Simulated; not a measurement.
Entries from a set of simulations; values are calculated unless marked as measured.

```xyz
4
Lattice="5.215 0.000 0.000 -2.608 4.517 0.000 0.000 0.000 6.044" Properties=species:S:1:pos:R:3 pbc="T T T" subject="YSb (model cell, started as wurtzite): relaxing the cell for a phonon run" method="DFT PBEsol, scalar-relativistic, plane waves, PAW" program="unnamed code" settings_of_one_run="cutoff 420 eV, 10×10×6 k-mesh, Methfessel-Paxton occupations, smearing width 0.15 eV" cost="4 runs, 40 s in all on 4 threads of Intel Xeon 6975P-C (Granite Rapids), shared host (the runs of this entry)" notes="The structure was built from a prototype and need not be the compound’s stable phase. The program’s warnings: structure snapped to symmetry. The relaxed cell left the space group of the starting entry, even within 0.1 Å, so it may not be the phase that the entry, or a measurement on it, describes. Spin-orbit coupling is left out, which can matter for the heavy elements here. The starting cell was built on a prototype and not taken from a measurement, so the phase need not exist." space_group_after_relaxation_within_0p01_a="P6_3/mmc" lattice_constant_a="5.215 Å" lattice_constant_b="5.215 Å" lattice_constant_c="6.044 Å" volume_per_atom="35.6 Å³"
Y     0.000    3.011   -0.378
Y     2.608    1.506    2.644
Sb    0.000    3.011    2.644
Sb    2.608    1.506    5.666
```

[Logs are printed without paths, hosts, clocks, repeated set-up lines and the standing remarks that a program may print on its own settings, such as how far it seeks lower states.]

[Hosts, paths, dates, database ids (printed as entryN), source tags and the programs' standing remarks are cut or masked in the printed files.]
